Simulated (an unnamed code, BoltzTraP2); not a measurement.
# Ba2SeO (invented, alpha-NaFeO2 type): band edges, effective masses and transport, part 3 of 3

How do electrons and holes move in Ba2SeO (invented, alpha-NaFeO2 type)? Find the band edges, their curvature and the transport coefficients against doping.

unnamed code; DFT PBE, scalar-relativistic, plane waves, PAW.

So far, gap on the ground-state mesh (eV): step 2 (a first look on a coarse mesh) 1.58; step 3 (rough relaxation) 1.78; step 4 (relaxation) 1.82; step 5 (tight relaxation) 1.82. Also hole density-of-states mass at 300 K (m_e): step 8 (transport from the interpolated bands) 1.98.

## (9) BoltzTraP2

BoltzTraP2 reads the same dense bands, as an independent check.

This step: DFT PBE, scalar-relativistic, plane waves, PAW; rigid bands, constant relaxation time (BoltzTraP2 26.3.1).

The run is started by

```sh
> btp2 -vv -n 2 interpolate -m 5 -e -0.1 -E 0.1 boltztrap.boltztrap
> btp2 -vv -n 2 integrate interpolation.bt2 250:800:250
```

Numbers of over 12 decimals in the logs are rounded to 6 here.

The log of the run:

```text
[... loader messages cut ...]
INFO    │ successfully loaded a VASP calculation
INFO    │ Fermi energy: 0.310136
INFO    │ Number of independent second-order linear response tensors: 2
INFO    │ Nvalence (before BANDANA) = 42.0
INFO    │ BANDANA output
INFO    │ 15 0.197570 0.225691 True
INFO    │ 16 0.218893 0.234081 True
INFO    │ 17 0.223412 0.238853 True
INFO    │ 18 0.227991 0.260543 True
INFO    │ 19 0.242354 0.277263 True
INFO    │ 20 0.244734 0.277263 True
INFO    │ 21 0.343010 0.409592 True
INFO    │ 22 0.392625 0.451114 True
INFO    │ Nvalence (after BANDANA chops off low and high lying bands) = 12.0
INFO    │ there are 580 irreducible k points in the input
INFO    │ 2900 irreducible k points have been requested
INFO    │ 12 unique rotations
INFO    │ 34800 total k points in the sphere
INFO    │ 3050 irreducible k points have been generated
INFO    │ the interpolation took 0.744 s
INFO    │ about to save the results to <dir>
INFO    │ saving the results took 0.112 s
INFO    │ successfully loaded a BT2 calculation
INFO    │ Fermi energy: 0.310136
INFO    │ sucessfully loaded interpolation.bt2
INFO    │ rebuilding the bands took 1.07 s
INFO    │ computing the DOS took 0.487 s
INFO    │ smoothing the DOS took 0.000491 s
INFO    │ Temperatures: [250. 500. 750.]
INFO    │ Fermi level from DFT: 0.310136
INFO    │ Refined Fermi level: 0.310079
INFO    │ Intrinsic chemical potential for each T: [0.31007944 0.31007944 0.31007944]
INFO    │ Chemical potentials: [0.21955499 0.21995029 0.22034559 0.2207409  0.2211362  0.2215315
INFO    │  ...
INFO    │ computing the FD moments took 0.106 s
INFO    │ trace output file: interpolation.trace
INFO    │ conductivity/seebeck output file: interpolation.condtens
INFO    │ Hall coefficient output file: interpolation.halltens
INFO    │ JSON output file: interpolation.btj
```

Run time: 5.2 s. Hardware: 2 threads of Intel Xeon 6975P-C (Granite Rapids), shared host; peak memory 1.2 GiB; 6.6 s of CPU time.

Resolved: 1.6 or more steps of the interpolation mesh to the thermal or Fermi wavevector, and some 400 points in the thermal shell; interpolated between the rows of .condtens and .halltens to the stated doping; y agrees with x. Transport, by row:

```tsv
T (K)	doping (cm^-3, + holes)	mu - E_VBM (eV)	S x (uV/K)	S z (uV/K)	sigma/tau x (1/(Ω m s))	sigma/tau z (1/(Ω m s))	kappa_e/tau x (W/(m K s))	kappa_e/tau z (W/(m K s))	R_H xyz, B along z (cm³/C)	resolved by the mesh
250	-1.00e21	2.08	-31.6	-30.3	5.46e19	4.77e19	3.29e14	2.88e14	-0.00535	yes
250	-3.00e20	1.922	-66	-66.5	1.77e19	1.50e19	9.96e13	8.65e13	-0.0175	yes
250	-1.00e20	1.849	-121.4	-121.4	6.06e18	5.16e18	3.18e13	2.70e13	-0.0528	yes
250	-3.00e19	1.803	-205.2	-206.3	1.85e18	1.57e18	9.02e12	7.62e12	-0.175	yes
250	-1.00e19	1.773	-293.4	-294.6	6.20e17	5.24e17	2.93e12	2.48e12	-0.524	yes
250	-1.00e18	1.721	-488.7	-490	6.22e16	5.24e16	2.89e11	2.44e11	-5.24	yes
250	1.00e18	0.0845	561.5	550.3	3.41e16	1.80e16	1.61e11	8.12e10	7.26	yes
250	1.00e19	0.0337	364.9	353.8	3.40e17	1.79e17	1.61e12	8.14e11	0.721	yes
250	3.00e19	0.0074	273.8	263.2	1.02e18	5.27e17	4.85e12	2.44e12	0.237	yes
250	1.00e20	-0.0271	180.2	172.1	3.32e18	1.66e18	1.65e13	8.12e12	0.07	yes
250	3.00e20	-0.0711	110.7	105.1	9.24e18	4.47e18	5.05e13	2.35e13	0.0233	yes
250	1.00e21	-0.1465	66.7	56.8	2.61e19	1.17e19	1.57e14	6.54e13	0.00672	yes
500	-1.00e21	2.075	-59.1	-60.9	5.43e19	4.75e19	6.18e14	5.46e14	-0.00533	yes
500	-3.00e20	1.911	-119	-120.6	1.74e19	1.50e19	1.80e14	1.56e14	-0.0176	yes
500	-1.00e20	1.825	-195.1	-196.3	5.94e18	5.07e18	5.76e13	4.97e13	-0.0528	yes
500	-3.00e19	1.759	-291	-292.2	1.80e18	1.53e18	1.69e13	1.45e13	-0.176	yes
500	-1.00e19	1.707	-383.3	-384.5	6.02e17	5.12e17	5.57e12	4.79e12	-0.527	yes
500	-1.00e18	1.606	-580.6	-581.8	6.02e16	5.12e16	5.54e11	4.76e11	-5.27	yes
500	1.00e18	0.2231	671.4	654.6	2.94e16	1.40e16	2.96e11	1.19e11	7.06	yes
500	1.00e19	0.1233	473.7	456.9	2.93e17	1.40e17	2.97e12	1.19e12	0.705	yes
500	3.00e19	0.0746	380.5	363.7	8.74e17	4.15e17	8.90e12	3.55e12	0.235	yes
500	1.00e20	0.0181	281.7	264.7	2.86e18	1.34e18	2.96e13	1.17e13	0.07	yes
500	3.00e20	-0.0412	200	182	8.19e18	3.73e18	8.75e13	3.34e13	0.023	yes
500	1.00e21	-0.125	130.6	107.6	2.42e19	1.01e19	2.66e14	9.55e13	0.00652	yes
750	-1.00e21	2.066	-85.9	-88.9	5.35e19	4.71e19	8.61e14	7.75e14	-0.00534	yes
750	-3.00e20	1.89	-159.8	-162.1	1.71e19	1.47e19	2.51e14	2.21e14	-0.0177	yes
750	-1.00e20	1.788	-243.4	-245.5	5.80e18	4.98e18	8.13e13	7.14e13	-0.053	yes
750	-3.00e19	1.699	-342.9	-344.9	1.75e18	1.50e18	2.41e13	2.11e13	-0.176	yes
750	-1.00e19	1.624	-436.3	-438.2	5.85e17	5.02e17	7.99e12	7.00e12	-0.529	yes
750	-1.00e18	1.474	-634.1	-636	5.86e16	5.02e16	7.96e11	6.96e11	-5.29	yes
750	1.00e18	0.3876	743.4	719.1	2.51e16	1.08e16	3.55e11	1.31e11	6.87	yes
750	1.00e19	0.2384	545.4	521.2	2.50e17	1.08e17	3.56e12	1.32e12	0.686	yes
750	3.00e19	0.1666	451.5	427.2	7.48e17	3.22e17	1.06e13	3.94e12	0.228	yes
750	1.00e20	0.086	350.3	325.9	2.46e18	1.05e18	3.51e13	1.30e13	0.0681	yes
750	3.00e20	0.0074	262.5	237.6	7.17e18	2.99e18	1.02e14	3.79e13	0.0223	yes
750	1.00e21	-0.0925	177.3	151.6	2.19e19	8.53e18	3.11e14	1.16e14	0.00632	yes
```

## (10) Results

| Item | Value |
| --- | --- |
| gap | 1.789 eV, indirect |
| valence-band maximum | Γ |
| conduction-band minimum | F |
| electron masses (mₑ) | 0.319, 0.395, 1.41 |
| electron valleys | 3 |
| hole masses along [100], from the top branch down (mₑ) | 1.39, 0.292 |
| hole masses along [001], from the top branch down (mₑ) | 1.27, 1.27 |
| Seebeck coefficient at 300 K, n-type 1e19 cm⁻³ (x, y, z) | -317, -317, -318 µV/K |
| Seebeck coefficient at 300 K, p-type 1e19 cm⁻³ (x, y, z) | 392, 392, 381 µV/K |

**Reading.** Ba2SeO (invented, alpha-NaFeO2 type) has an indirect gap of 1.79 eV at this level, from Γ to F, with conductivity masses of 0.47 mₑ (from the curvature) for electrons and 1.0 mₑ (thermal average) for holes. The conduction valley is strongly anisotropic: its heaviest mass is 4.4 times its lightest. The valence top is 2-fold degenerate, so holes have several branches whose masses depend on direction. At 1e20 cm⁻³ and 300 K the power factor over τ is about equal for electrons and holes. Between 1e17 and 1e18 cm⁻³ the Seebeck coefficient of holes falls by 198 µV/K, the (k/e) ln 10 = 198 µV/K a decade of a non-degenerate gas. The Lorenz number goes from 1.87 there (1.86 for one parabolic band at constant τ) to 2.37 at 1e21 cm⁻³, near the degenerate limit of 2.44, in 1e-8 V²/K². Semilocal functionals usually give gaps that are too small, and light masses that are too light along with them. Spin–orbit coupling is left out, which can shift and split bands of the heavier elements. The structure was built on a prototype and is not known to exist; its stability against other structures was not tested.

[Launcher and loader lines and one remark on files are left out of these logs.]

[Logs are printed without paths, hosts, clocks, repeated set-up lines and the standing remarks that a program may print on its own settings, such as how far it seeks lower states.]

[Hosts, paths, dates, database ids (printed as entryN), source tags and the programs' standing remarks are cut or masked in the printed files.]
